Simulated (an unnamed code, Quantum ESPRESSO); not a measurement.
# Cu3TeF (invented, antiperovskite type): band edges in two programs

How far can the band-edge numbers of Cu3TeF (invented, antiperovskite type) be trusted? Compute them twice, with different programs.

Program: Quantum ESPRESSO 7.5 and the unnamed code. Level of theory: DFT PBEsol, scalar-relativistic, plane waves, GBRV ultrasoft pseudopotentials, in the first sound run; inputs show where later runs differ. Results are calculated unless marked as measured.

## 1. The starting structure

Symmetry: Pm-3m, No. 221, cubic system. Conventional cell: a = 4.801 Å, b = 4.801 Å, c = 4.801 Å, α = 90.00°, β = 90.00°, γ = 90.00°. Nearest to F lie 12 Cu at 3.40 Å. Nearest to Te lie 6 Cu at 2.40 Å. Cu has 2 Te at 2.40 Å nearest. Farther neighbours and most contacts between anions are not listed.

As a file:

```cif
data_structure
_symmetry_space_group_name_H-M 'P 1'
_symmetry_Int_Tables_number 1
_cell_length_a 4.8014
_cell_length_b 4.8014
_cell_length_c 4.8014
_cell_angle_alpha 90.000
_cell_angle_beta 90.000
_cell_angle_gamma 90.000
_cell_volume 110.69
loop_
_atom_site_label
_atom_site_type_symbol
_atom_site_fract_x
_atom_site_fract_y
_atom_site_fract_z
_atom_site_occupancy
F1 F 0.00000 0.00000 0.00000 1
Te2 Te 0.50000 0.50000 0.50000 1
Cu3 Cu 0.50000 0.50000 0.00000 1
Cu4 Cu 0.50000 0.00000 0.50000 1
Cu5 Cu 0.00000 0.50000 0.50000 1
```

## 2. Ground state, Quantum ESPRESSO

The self-consistent density of the unstrained cell, on which its band runs build.

scf.in

```
 &control
    calculation='scf',
    prefix='x',
    outdir='./tmp',
    pseudo_dir='./pseudo',
    tprnfor=.true.,
    tstress=.true.,
 /
 &system
    ibrav=0,
    nat=5,
    ntyp=3,
    ecutwfc=45.0,
    ecutrho=270.0,
    occupations='smearing',
    smearing='mv',
    degauss=0.02,
 /
 &electrons
    conv_thr=1.0d-12,
    mixing_beta=0.7,
    electron_maxstep=100,
 /
ATOMIC_SPECIES
 F      18.9984  F.upf
 Te    127.6000  Te.upf
 Cu     63.5460  Cu.upf
CELL_PARAMETERS angstrom
     4.801431268    0.000000000    0.000000000
     0.000000000    4.801431268    0.000000000
     0.000000000    0.000000000    4.801431268
ATOMIC_POSITIONS crystal
 F      0.000000000   0.000000000   0.000000000
 Te     0.500000000   0.500000000   0.500000000
 Cu     0.500000000   0.500000000   0.000000000
 Cu     0.500000000   0.000000000   0.500000000
 Cu     0.000000000   0.500000000   0.500000000
K_POINTS automatic
 6 6 6 0 0 0
```

The run is started by

```console
$ OMP_NUM_THREADS=1 mpirun -n 4 pw.x -nk 4 -in scf.in > scf.out
```

Output:

```text
Program PWSCF v.7.5

     This program is part of the open-source Quantum ESPRESSO suite
     for quantum simulation of materials; please cite
         "P. Giannozzi et al., J. Phys.:Condens. Matter 21 395502 (2009);
         "P. Giannozzi et al., J. Phys.:Condens. Matter 29 465901 (2017);
         "P. Giannozzi et al., J. Chem. Phys. 152 154105 (2020);
     in publications or presentations arising from this work. More details at

     Message from routine setup:
     using ibrav=0 with symmetry is DISCOURAGED, use correct ibrav instead

     G-vector sticks info
     --------------------
     sticks:   dense  smooth     PW     G-vecs:    dense   smooth      PW
     Sum        1765    1185    349                56019    30551    4945

     Using Slab Decomposition

     bravais-lattice index     =            0
     lattice parameter (alat)  =       9.0734  a.u.
     unit-cell volume          =     746.9796 (a.u.)^3
     number of atoms/cell      =            5
     number of atomic types    =            3
     number of electrons       =        70.00
     number of Kohn-Sham states=           42
     kinetic-energy cutoff     =      45.0000  Ry
     charge density cutoff     =     270.0000  Ry
     scf convergence threshold =      1.0E-12
     mixing beta               =       0.7000
     number of iterations used =            8  plain     mixing
     Exchange-correlation= SLA  PW   PSX  PSC
                           (   1   4  10   8   0   0   0)

     celldm(1)=   9.073390  celldm(2)=   0.000000  celldm(3)=   0.000000
     celldm(4)=   0.000000  celldm(5)=   0.000000  celldm(6)=   0.000000

     crystal axes: (cart. coord. in units of alat)
               a(1) = (   1.000000   0.000000   0.000000 )
               a(2) = (   0.000000   1.000000   0.000000 )
               a(3) = (   0.000000   0.000000   1.000000 )

     reciprocal axes: (cart. coord. in units 2 pi/alat)
               b(1) = (  1.000000  0.000000  0.000000 )
               b(2) = (  0.000000  1.000000  0.000000 )
               b(3) = (  0.000000  0.000000  1.000000 )

     PseudoPot. # 1 for F  read from file:
     ./pseudo/F.upf
     Pseudo is Ultrasoft, Zval =  7.0
     Using radial grid of  799 points,  4 beta functions with:
                l(1) =   0
                l(2) =   0
                l(3) =   1
                l(4) =   1
     Q(r) pseudized with  8 coefficients,  rinner =    0.950   0.950   0.950

     PseudoPot. # 2 for Te read from file:
     ./pseudo/Te.upf
     Pseudo is Ultrasoft + core correction, Zval =  6.0
     Using radial grid of  891 points,  5 beta functions with:
                l(1) =   0
                l(2) =   0
                l(3) =   1
                l(4) =   1
                l(5) =   2
     Q(r) pseudized with  6 coefficients,  rinner =    1.800   1.800   1.800
                                                       1.800   1.800

     PseudoPot. # 3 for Cu read from file:
     ./pseudo/Cu.upf
     Pseudo is Ultrasoft + core correction, Zval = 19.0
     Using radial grid of  867 points,  6 beta functions with:
                l(1) =   0
                l(2) =   0
                l(3) =   1
                l(4) =   1
                l(5) =   2
                l(6) =   2
     Q(r) pseudized with  8 coefficients,  rinner =    1.150   1.150   1.150
                                                       1.150   1.150

     atomic species   valence    mass     pseudopotential
     F                 7.00    18.99840     F ( 1.00)
     Te                6.00   127.60000     Te( 1.00)
     Cu               19.00    63.54600     Cu( 1.00)

     48 Sym. Ops., with inversion, found

   Cartesian axes

     site n.     atom                  positions (alat units)
         1        F      tau(   1) = (   0.0000000   0.0000000   0.0000000  )
         2        Te     tau(   2) = (   0.5000000   0.5000000   0.5000000  )
         3        Cu     tau(   3) = (   0.5000000   0.5000000   0.0000000  )
         4        Cu     tau(   4) = (   0.5000000   0.0000000   0.5000000  )
         5        Cu     tau(   5) = (   0.0000000   0.5000000   0.5000000  )

     number of k points=    20  Marzari-Vanderbilt smearing, width (Ry)=  0.0200
                       cart. coord. in units 2pi/alat
        k(    1) = (   0.0000000   0.0000000   0.0000000), wk =   0.0092593
        k(    2) = (   0.0000000   0.0000000   0.1666667), wk =   0.0555556
        k(    3) = (   0.0000000   0.0000000   0.3333333), wk =   0.0555556
        k(    4) = (   0.0000000   0.0000000  -0.5000000), wk =   0.0277778
        k(    5) = (   0.0000000   0.1666667   0.1666667), wk =   0.1111111
        k(    6) = (   0.0000000   0.1666667   0.3333333), wk =   0.2222222
        k(    7) = (   0.0000000   0.1666667  -0.5000000), wk =   0.1111111
        k(    8) = (   0.0000000   0.3333333   0.3333333), wk =   0.1111111
        k(    9) = (   0.0000000   0.3333333  -0.5000000), wk =   0.1111111
        k(   10) = (   0.0000000  -0.5000000  -0.5000000), wk =   0.0277778
        k(   11) = (   0.1666667   0.1666667   0.1666667), wk =   0.0740741
        k(   12) = (   0.1666667   0.1666667   0.3333333), wk =   0.2222222
        k(   13) = (   0.1666667   0.1666667  -0.5000000), wk =   0.1111111
        k(   14) = (   0.1666667   0.3333333   0.3333333), wk =   0.2222222
        k(   15) = (   0.1666667   0.3333333  -0.5000000), wk =   0.2222222
        k(   16) = (   0.1666667  -0.5000000  -0.5000000), wk =   0.0555556
        k(   17) = (   0.3333333   0.3333333   0.3333333), wk =   0.0740741
        k(   18) = (   0.3333333   0.3333333  -0.5000000), wk =   0.1111111
        k(   19) = (   0.3333333  -0.5000000  -0.5000000), wk =   0.0555556
        k(   20) = (  -0.5000000  -0.5000000  -0.5000000), wk =   0.0092593

     Dense  grid:    56019 G-vectors     FFT dimensions: (  48,  48,  48)

     Smooth grid:    30551 G-vectors     FFT dimensions: (  40,  40,  40)

     Initial potential from superposition of free atoms

     starting charge      66.9998, renormalised to      70.0000
     Starting wfcs are   47 randomized atomic wfcs

     per-process dynamical memory:    54.7 Mb

     Self-consistent Calculation

     iteration #  1     ecut=    45.00 Ry     beta= 0.70
     Davidson diagonalization with overlap
     ethr =  1.00E-02,  avg # of iterations =  3.6

     total energy              =   -1276.72366462 Ry
     estimated scf accuracy    <      11.51563003 Ry

     iteration #  2     ecut=    45.00 Ry     beta= 0.70
     Davidson diagonalization with overlap
     ethr =  1.00E-02,  avg # of iterations =  3.4

[...]
total energy              =   -1285.19631186 Ry
     estimated scf accuracy    <          7.2E-09 Ry

     iteration # 25     ecut=    45.00 Ry     beta= 0.70
     Davidson diagonalization with overlap
     ethr =  1.03E-11,  avg # of iterations =  2.0

     total energy              =   -1285.19631186 Ry
     estimated scf accuracy    <          1.3E-10 Ry

     iteration # 26     ecut=    45.00 Ry     beta= 0.70
     Davidson diagonalization with overlap
     ethr =  1.90E-13,  avg # of iterations =  4.9

     total energy              =   -1285.19631186 Ry
     estimated scf accuracy    <          3.9E-10 Ry

     iteration # 27     ecut=    45.00 Ry     beta= 0.70
     Davidson diagonalization with overlap
     ethr =  1.90E-13,  avg # of iterations =  3.9

     total energy              =   -1285.19631186 Ry
     estimated scf accuracy    <          1.0E-11 Ry

     iteration # 28     ecut=    45.00 Ry     beta= 0.70
     Davidson diagonalization with overlap
     ethr =  1.00E-13,  avg # of iterations =  1.0

     End of self-consistent calculation

          k = 0.0000 0.0000 0.0000 (  3791 PWs)   bands (ev):

  -106.1259-106.1257-106.1257 -63.9124 -63.9124 -63.9124 -63.6165 -63.6165
   -63.6165 -63.6163 -63.6163 -63.6163 -14.0898  -7.8319   1.4886   1.4886
     1.4886   2.5789   2.5789   2.5789   2.7841   2.7841   2.8285   3.2214
     3.2214   3.4429   3.4429   3.4429   3.5513   3.5513   3.5513   3.7335
     4.2103   4.2103   4.2103   6.5698   6.5698   6.8245  12.4965  12.4965
    12.4966  12.8488

          k = 0.0000 0.0000 0.1667 (  3819 PWs)   bands (ev):

  -106.1259-106.1257-106.1257 -63.9125 -63.9125 -63.9123 -63.6165 -63.6165
   -63.6165 -63.6163 -63.6163 -63.6163 -14.0891  -7.7725   0.6932   1.3917
     1.3917   2.5854   2.6841   2.6841   2.7888   2.8361   3.1290   3.2452
     3.2595   3.4428   3.4941   3.4941   3.5449   3.5449   3.5454   3.7118
     4.2204   4.2375   4.2375   6.6167   6.7401   7.5861  11.6382  11.6382
    12.1228  12.1407

          k = 0.0000 0.0000 0.3333 (  3824 PWs)   bands (ev):

  -106.1258-106.1257-106.1257 -63.9125 -63.9125 -63.9121 -63.6165 -63.6165
   -63.6165 -63.6164 -63.6164 -63.6163 -14.0878  -7.6461  -0.2764   1.2410
     1.2410   2.5987   2.7970   2.8204   2.8222   2.8222   3.2275   3.3546
     3.3841   3.4430   3.4743   3.4743   3.5334   3.6516   3.7124   3.7124
     4.2348   4.2744   4.2744   6.7251   6.8889   9.6174  10.5889  10.5889
    11.1890  11.6515

          k = 0.0000 0.0000-0.5000 (  3804 PWs)   bands (ev):

  -106.1258-106.1258-106.1257 -63.9125 -63.9125 -63.9120 -63.6165 -63.6164
   -63.6164 -63.6164 -63.6164 -63.6163 -14.0871  -7.5785  -0.6566   1.1785
     1.1785   2.6056   2.7996   2.8008   2.8664   2.8664   3.3101   3.3668
     3.4258   3.4430   3.4562   3.4562   3.5274   3.5985   3.8379   3.8379
     4.2397   4.2781   4.2781   6.7887   6.9635  10.1940  10.1940  10.6531
    10.8049  12.5812

          k = 0.0000 0.1667 0.1667 (  3820 PWs)   bands (ev):

  -106.1259-106.1257-106.1257 -63.9127 -63.9125 -63.9120 -63.6166 -63.6165
[...]
11.6554  12.0272

          k = 0.0000 0.1667 0.3333 (  3817 PWs)   bands (ev):

  -106.1258-106.1257-106.1257 -63.9128 -63.9125 -63.9117 -63.6167 -63.6164
[...]
11.4821  11.6063

          k = 0.0000 0.1667-0.5000 (  3808 PWs)   bands (ev):

  -106.1258-106.1258-106.1257 -63.9128 -63.9125 -63.9115 -63.6168 -63.6164
[...]
11.5941  12.2626

          k = 0.0000 0.3333 0.3333 (  3790 PWs)   bands (ev):

  -106.1258-106.1257-106.1257 -63.9131 -63.9124 -63.9111 -63.6169 -63.6164
[...]
10.5698  11.5897

          k = 0.0000 0.3333-0.5000 (  3800 PWs)   bands (ev):

  -106.1258-106.1258-106.1257 -63.9132 -63.9124 -63.9109 -63.6170 -63.6164
[...]
11.2137  11.8207

          k = 0.0000-0.5000-0.5000 (  3836 PWs)   bands (ev):

  -106.1258-106.1258-106.1258 -63.9133 -63.9125 -63.9107 -63.6171 -63.6164
[...]
11.4033  12.4064

          k = 0.1667 0.1667 0.1667 (  3809 PWs)   bands (ev):

  -106.1258-106.1257-106.1257 -63.9130 -63.9120 -63.9120 -63.6166 -63.6166
[...]
10.3266  13.1668

          k = 0.1667 0.1667 0.3333 (  3819 PWs)   bands (ev):

  -106.1258-106.1257-106.1257 -63.9132 -63.9120 -63.9115 -63.6168 -63.6167
[...]
10.3710  13.0568

          k = 0.1667 0.1667-0.5000 (  3810 PWs)   bands (ev):

  -106.1258-106.1258-106.1257 -63.9133 -63.9120 -63.9113 -63.6168 -63.6167
[...]
12.0206  12.7847

          k = 0.1667 0.3333 0.3333 (  3796 PWs)   bands (ev):

  -106.1258-106.1257-106.1257 -63.9136 -63.9118 -63.9111 -63.6169 -63.6167
[...]
10.3473  13.1753

          k = 0.1667 0.3333-0.5000 (  3810 PWs)   bands (ev):

  -106.1258-106.1258-106.1257 -63.9137 -63.9118 -63.9109 -63.6170 -63.6167
[...]
12.3227  13.1829

          k = 0.1667-0.5000-0.5000 (  3780 PWs)   bands (ev):

  -106.1258-106.1258-106.1257 -63.9138 -63.9118 -63.9107 -63.6171 -63.6167
[...]
12.4444  12.4444

          k = 0.3333 0.3333 0.3333 (  3782 PWs)   bands (ev):

  -106.1258-106.1257-106.1257 -63.9141 -63.9111 -63.9111 -63.6170 -63.6169
[...]
10.6076  14.9258

          k = 0.3333 0.3333-0.5000 (  3818 PWs)   bands (ev):

  -106.1258-106.1258-106.1258 -63.9142 -63.9111 -63.9109 -63.6170 -63.6170
[...]
12.7949  13.2223

          k = 0.3333-0.5000-0.5000 (  3800 PWs)   bands (ev):

  -106.1258-106.1258-106.1258 -63.9144 -63.9110 -63.9107 -63.6171 -63.6170
   -63.6170 -63.6158 -63.6158 -63.6157 -14.0838  -7.0881  -0.7320  -0.7320
    -0.3817   2.9942   2.9942   3.0375   3.0756   3.0756   3.1211   3.2691
     3.4867   3.4867   3.5471   3.5979   3.6266   3.7556   3.7556   3.9518
     4.3690   4.4996   4.4996   7.3144   7.9189   7.9189  10.0206  12.4573
    12.9364  12.9364

          k =-0.5000-0.5000-0.5000 (  3840 PWs)   bands (ev):

  -106.1258-106.1258-106.1258 -63.9146 -63.9107 -63.9107 -63.6171 -63.6171
   -63.6171 -63.6157 -63.6157 -63.6157 -14.0834  -7.0088  -0.7352  -0.7352
    -0.7352   3.0139   3.0139   3.0139   3.1002   3.1002   3.1002   3.2812
     3.6215   3.6215   3.6215   3.6252   3.6252   3.7758   3.7758   3.7758
     4.3850   4.3850   4.3850   7.5226   7.5226   7.5226  12.4748  12.4748
    13.0726  13.0726

     the Fermi energy is     5.8302 ev

!    total energy              =   -1285.19631186 Ry
     estimated scf accuracy    <          3.3E-13 Ry
     smearing contrib. (-TS)   =       0.00000001 Ry
     internal energy E=F+TS    =   -1285.19631187 Ry

     The total energy is F=E-TS. E is the sum of the following terms:
     one-electron contribution =   -1195.06955579 Ry
     hartree contribution      =     618.82195187 Ry
     xc contribution           =    -138.76076991 Ry
     ewald contribution        =    -570.18793803 Ry

     convergence has been achieved in  28 iterations

     Forces acting on atoms (cartesian axes, Ry/au):

     atom    1 type  1   force =     0.00000000    0.00000000    0.00000000
     atom    2 type  2   force =     0.00000000    0.00000000    0.00000000
     atom    3 type  3   force =     0.00000000    0.00000000    0.00000000
     atom    4 type  3   force =     0.00000000    0.00000000    0.00000000
     atom    5 type  3   force =     0.00000000    0.00000000    0.00000000

     Total force =     0.000000     Total SCF correction =     0.000000

     Computing stress (Cartesian axis) and pressure

          total   stress  (Ry/bohr**3)                   (kbar)     P=       -1.87
  -0.00001270   0.00000000   0.00000000           -1.87        0.00        0.00
   0.00000000  -0.00001270   0.00000000            0.00       -1.87        0.00
   0.00000000   0.00000000  -0.00001270            0.00        0.00       -1.87

     Writing all to output data dir ./tmp/x.save/ :
     XML data file, charge density, pseudopotentials, collected wavefunctions

   JOB DONE.
```

The job ended after 45 s (4 MPI ranks of Arm Neoverse V1, shared host; peak memory 0.15 GiB).

Numbers from this step:

- free energy: -17485.9866 eV
- energy per atom: -3497.1973 eV
- volume per atom: 22.14 Å³
- pressure: -0.1870 GPa
- gap on the ground-state mesh: 1.901 eV

At this level the gap is 1.90 eV on the k-mesh of the self-consistent run, which can miss the band edges.

(Part 1 of 4 ends here.)

[Launcher and loader lines and one remark on files are left out of these logs.]

[Logs are printed without paths, hosts, clocks, repeated set-up lines and the standing remarks that a program may print on its own settings, such as how far it seeks lower states.]

[Hosts, paths, dates, database ids (printed as entryN), source tags and the programs' standing remarks are cut or masked in the printed files.]
